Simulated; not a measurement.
# Electron–phonon scattering in CuPd in the L11 ordering, part 2 of 5

Aim: how strongly do electrons couple to phonons in CuPd in the L11 ordering, and what resistivity does that give?

DFT PBEsol, scalar-relativistic, plane waves, PAW.

So far. Step 2 (Relaxation): The largest force is now zero by symmetry and the largest stress component 0.0082 GPa. The relaxed cell has a = 2.678, c = 12.654 Å (conventional setting).

The structure was built from a prototype and need not be the compound's stable phase.

**3. Relaxing tightly for phonons**

No force is left; the cell is relaxed once more with another smearing and tight thresholds.

The input, input.yaml:

```yaml
crystal:
  lattice:
    - [3.6978732959, 1.8039331443, 1.8039331443]
    - [1.8039331443, 3.6978732959, 1.8039331443]
    - [1.8039331443, 1.8039331443, 3.6978732959]
  atoms:
    - { symbol: Cu, position: [0.0, 0.0, 0.0] }
    - { symbol: Pd, position: [0.5, 0.5, 0.5] }
kpoints:
  mp_grid: { grid: [12, 12, 12] }
hamiltonian:
  xc: pbesol
scf:
  occupations: { method: methfessel_paxton, width: 0.2 }
output:
  forces: true
  stress: true
  eigenvalues: true
relax:
  adjacent_minimum: "off"
  f_tol: 0.001
  max_steps: 60
  cell: { stress_tol: 0.01 }
```

Started as:

```bash
$ dft run input.yaml --threads 4 --pin off --max-ram 8192MiB --backend cpu --events-out ev --progress --plain --runs-dir out
```

Numbers of over 12 decimals in the logs are rounded to 6 here.

The program printed:

```text
[the first part of the log is left out]
  E_xc         = -256.983107
  E_vxc        = -326.933003  (∫ρ·V_xc dr)
  E_paw        = -5313.531328  (= ΣΔE_a)
  E_vpaw       = -783.460080  (= ΣTr[D̂ρ^β])
  E_aug_tail   = 0.000419  (compensation charges beyond the density's cutoff)
  E_ewald      = -6038.726923
  E_core_change = 0.508726  (= ΣΔE_core)
  E_smearing   = 0.001106  (= −TS)
  E_closure    = -0.000000  (closes the sum)
  Σ components = -13495.590941   (vs F -13495.590941, Δ=0.00e0)
[...]
--- Stress (GPa, compression-positive) ---
        0.002656      -0.000846      -0.000846
       -0.000846       0.002656      -0.000846
       -0.000846      -0.000846       0.002656
  P = ⅓ Tr σ = 0.0027 GPa (0.027 kbar)
--- Band table (eV; the first three rows and the last of 189) ---
[...]
--- Relaxed structure (4 steps of the walk, 4 accepted, 1 SCFs on fresh bases) ---
[...]
cell:  # Å, volume = 26.2039 Å³
    - [3.698436, 1.804880, 1.804880]
    - [1.804880, 3.698436, 1.804880]
    - [1.804880, 1.804880, 3.698436]
  atoms:
    - { symbol: Cu, position: [0, 0, 0] }
    - { symbol: Pd, position: [0.5, 0.5, 0.500000] }
```

It took 7.2 s on 4 threads of Arm Neoverse V2, shared host; peak memory 0.41 GiB.

Little changed from the start: no atom moved by 0.005 Å and no cell edge by 0.1 %.

Numbers from this step:

```yaml
pressure: 0.002656 GPa
```

The largest force is now zero by symmetry and the largest stress component 0.0027 GPa, small enough for phonons.

**4. Phonons by linear response: q 2×2×2, k 8×8×8**

Before any scattering is computed, the phonons show whether the structure is a minimum.

The input, input.yaml:

```yaml
crystal:
  lattice:
    - [3.6984361879, 1.8048797508, 1.8048797508]
    - [1.8048797508, 3.6984361879, 1.8048797508]
    - [1.8048797508, 1.8048797508, 3.6984361879]
  atoms:
    - { symbol: Cu, position: [0.0, 0.0, 0.0] }
    - { symbol: Pd, position: [0.5, 0.5, 0.5] }
kpoints:
  mp_grid: { grid: [8, 8, 8] }
hamiltonian:
  xc: pbesol
scf:
  occupations: { method: methfessel_paxton, width: 0.2 }
output:
  eigenvalues: true
phonons:
  method: dfpt
  qmesh: [2, 2, 2]
  temperatures: { t_max: 1000, t_step: 50 }
  qpath:
    path:
      - [[0.0, 0.0, 0.0], [0.5, 0.5, 0.5], [0.81095566, 0.18904434, 0.5]]
      - [[0.5, -0.18904434, 0.18904434], [0.5, 0.0, 0.0], [0.0, 0.0, 0.0], [0.34452217, -0.34452217, 0.0]]
      - [[0.65547783, 0.0, 0.34452217], [0.5, 0.0, 0.5], [0.0, 0.0, 0.0]]
    npoints: 10
```

The program printed:

```text
[...]
Crystal: 2 atoms, lattice volume = 26.204 Å³
Basis set: ecut = 420 eV, 525 PW (Γ), exchange–correlation on 64×64×64 points (8 copies of the dense FFT grid, shifted against one another)
Bands: 23, of which v1, the nominal top of the filled ones, is band 19 counted from 1 (18 counted from 0)
Symmetry: 12 space group operations
k-points: 65 of 512
[...]
SCF iter   1: F=—  HF=-13495.578939 eV  |F-HF|=—  |Δ(HF+E_count)|=         —  Δρ=1.61e-2  dr2=7.02e-2  ethr=1.77e-3  ⟨swp⟩=5.0  Hψ=6026  notcnv=0
[...]
SCF iter  11: F=-13495.564356 eV  HF=-13495.564356 eV  |F-HF|=0.00e0  |Δ(HF+E_count)|=  5.46e-12  S|Δr|=    0.00e0  Δρ=6.82e-8  dr2=9.12e-13  ethr=1.00e-12  ⟨swp⟩=5.8  Hψ=5768  notcnv=0
SCF 1 converged in 11 iterations: F = -13495.564356 eV  dr2 = 9.12e-13
[...]
phonons: the bands overlap, so this run is a metal and interpolates without the dipole-dipole term. If the crystal is really an insulator or semiconductor, its LO-TO splitting is missing
NSCF: frozen V_eff on 65 k-points
[...]
DFPT response loops at q = (0, 0, 0) (fractional): preconditioner auto → Kerker (q_TF=auto, 2.890 Å⁻¹) (partly filled bands, converged f_vac=0.000); β = 1.00, the filter's whole step (`scf.mixing.beta` (0.50) is not read by the response loops under this deck's `scf.mixing.preconditioner`; to damp them name `kerker` or `kerker_dos`, under which they read `scf.mixing.beta`, and type it under 1.00, their step now; both keys bind the ground state too); Broyden in place of MSR1
[...]
SCF converged after 11 iterations
Stability not checked: this state was not tested for a lower state beside it, because cold or Methfessel-Paxton smearing, or corrected tetrahedra, fill the levels in a way that the test cannot read (fill_not_monotonic; see scf.lower_state_search)
Free energy (F): -13495.564356 eV
[...]
Internal energy: -13495.562549 eV  (E = F + TS)
E sigma→0 (E₀):  -13495.563905 eV
Entropy (-TS):   -0.001807 eV (-0.903 meV/atom)
Fermi energy:    18.384663 eV
[...]
--- Band table (eV; the first three rows and the last of 65) ---
  k-point 0: bands = [... 15 lower, 16.9672, 16.9672, 18.0839, 18.0839, 18.9448, 24.9788, 35.7310, 38.2716]
  k-point 1: bands = [... 15 lower, 16.7541, 16.9018, 17.0312, 17.9638, 20.6523, 25.1864, 34.6301, 36.5178]
  k-point 2: bands = [... 15 lower, 16.5146, 16.9149, 17.3585, 17.6767, 22.6026, 26.1542, 29.8983, 34.5803]
  k-point 64: bands = [... 15 lower, 16.2753, 16.8416, 16.8416, 17.4545, 17.4545, 31.8710, 34.4218, 36.2695]
--- Phonons (Γ-DFPT): 2 representative perturbations + reference (Σ response iterations 7) ---
  ASR residual: 8.685e-5 → 0.000e0 eV/Å²; symmetrization residual: 1.764e-5 eV/Å²
  ASR residual per site (eV/Å²): 8.68e-5 1.66e-5
  Γ frequencies (cm⁻¹): 0.00 0.00 0.00 113.73 113.73 253.09
--- Phonons (arbitrary-q DFPT): 4 irreducible q on the 2×2×2 mesh ---
  q = [0.0000, 0.0000, 0.0000] (star 1, of the zone-centre solve; hermiticity 8.04e-6, symmetrization 3.11e-12): -0.00 0.00 0.00 113.73 113.73 253.09
  q = [0.0000, 0.0000, -0.5000] (star 3, 4 solved perturbations in 820 linear systems a pass and spin channel, the states on 260 of 512 k-point pairs; hermiticity 1.59e-7, symmetrization 1.12e-8): 129.32 149.18 162.06 170.83 207.38 240.61
[...]
q = [-0.5000, -0.5000, -0.5000] (star 1, 2 solved perturbations on 150 of 512 k-point pairs; hermiticity 3.08e-12, symmetrization 2.75e-12): 70.04 70.04 95.96 95.96 161.78 212.18
  sum rule: each row above includes the acoustic sum rule's correction from the zone centre's row sums; it moved no ω² by more than (0.96 cm⁻¹)²
  mesh force constants: q→R imaginary residual 1.46e-17; ASR residual 8.685e-5 → 0.000e0 eV/Å²; symmetrization residual 4.885e-15 eV/Å²
  interpolated dispersion: 73 rows × 6 modes
  density of states and harmonic sums: on the 28×28×28 q-mesh, interpolated from the force constants of a 2×2×2 supercell (no non-analytic term)
  largest difference from the sums on the solved wave vectors: F 6.44e-2 eV, S 9.67e-5 and C_V 3.23e-5 eV/K
  zero-point energy: 0.059273 eV/cell   skipped modes (ω ≤ 0): 3   left out of the sums: 2.28e-5 of the cell's modes: C_V's classical limit lies that fraction below 3 k_B per atom; for a crystal, a wire or a layer, F and S can be off by more, and a phonons.interpolated_qmesh denser along its periods is the remedy for the sampling
```

Wall time 52 s (4 threads); peak memory 0.74 GiB.

In the SCF lines HF is the Harris–Foulkes energy and dr2 the Hartree energy of the density residual, in eV; the loop may stop once dr2 is under the threshold and the program's other checks hold. Hψ counts applications of the Hamiltonian.

This step gave:

```
zero point energy                                                              : 0.05927 eV/cell
share of imaginary modes in the plain interpolation between solved wavevectors : 0
highest frequency, solved or plainly interpolated                              : 263.3 cm⁻¹
Debye temperature (second moment)                                              : 312 K
```

Solved on the 2×2×2 mesh alone; all other wavevectors are interpolated. Phonon branches along the path, in cm⁻¹:

```
     point  branch 1  branch 2  branch 3  branch 4  branch 5  branch 6
         Γ         0         0         0       114       114       253
   halfway        44        44       101       108       108       240
         T        70        70        96        96       162       212
   halfway        95       110       139       162       186       226
        H2       102       146       179       188       215       245
jump to H0       102       146       179       188       215       245
   halfway       114       160       170       177       219       234
         L       129       149       162       171       207       241
   halfway        93        97       132       136       181       237
         Γ         0         0         0       114       114       253
   halfway        78       123       144       154       194       234
        S0       103       149       173       193       216       243
jump to S2       103       149       173       193       216       243
   halfway        92       122       167       190       209       258
         F        84       105       166       176       215       263
   halfway        72        80       146       146       177       239
         Γ         0         0         0       114       114       253
```

The phonon branches as a text plot (rows in cm⁻¹; labels by their first letter):

```
    258 |*                            **            ******
    247 | *         ****           ***  ***       **      *  ****
    236 |  *       *    * *****   *        **    *         **
    225 |   *            **    ***           *****
    214 |    ******   ***  ** ***            *    * ******
    203 |           **       *   *                 *      *
    192 |          *   *                    *     * *      *
    181 |         *  ******       *           ****   ***    *
    170 |       ** **     *****            * *  * ********
    159 |    ***         ********  *        ******        ** *
    148 |         **   **    ** **        * *     *         *
    137 |   *        **        *  * *      * *     *         **
    126 |        ** *       *****  ***   ****       *         **
    115 |**      * *      **    *  * ****            *         **
    104 |  **   * *   ****       *        **    ****  ****    *
     93 |    *********            * *        ***    *     **
     82 |       **                 *      * *        ********
     71 |    ***                   *     *                  ** *
     60 | * *                       **     *                 *
     49 |  *                             **                   *
     38 |                            *  **                     **
     27 | *                           * *
     16 |*                            * *                       *
      5 |*                             *
         Γ    T       H|H    L         Γ         S|S   F        Γ
```

Lowest modes at the softest wavevector of the mesh. Modes at q = (0.500, 0.500, 0.500), with each element's share of the kinetic energy:

```
mode  frequency (cm⁻¹)  Cu %  Pd %
   1              70.0     0   100
   2              70.0     0   100
   3              96.0   100     0
   4              96.0   100     0
   5             161.8     0   100
   6             212.2   100     0
```

Displacements in mode 2 (70.0 cm⁻¹), the largest set to 1, in the home cell (x, y, z of the real part, then of the imaginary part):
```
Cu1  0.00  0.00  0.00  0.00  0.00  0.00
Pd2 -1.00  0.95  0.05 -0.04 -0.05  0.09
```

Displacements in mode 6 (212.2 cm⁻¹), the largest set to 1, in the home cell:
```
Cu1 1.00 1.00 1.00
Pd2 0.00 0.00 0.00
```

Among the solved wavevectors the lowest mode, translations apart, is 70 cm⁻¹, so these are real on this k mesh.

(Part 2 of 5 ends here.)

[Logs are printed without paths, hosts, clocks, repeated set-up lines and the standing remarks that a program may print on its own settings, such as how far it seeks lower states.]

[Hosts, paths, dates, database ids (printed as entryN), source tags and the programs' standing remarks are cut or masked in the printed files.]
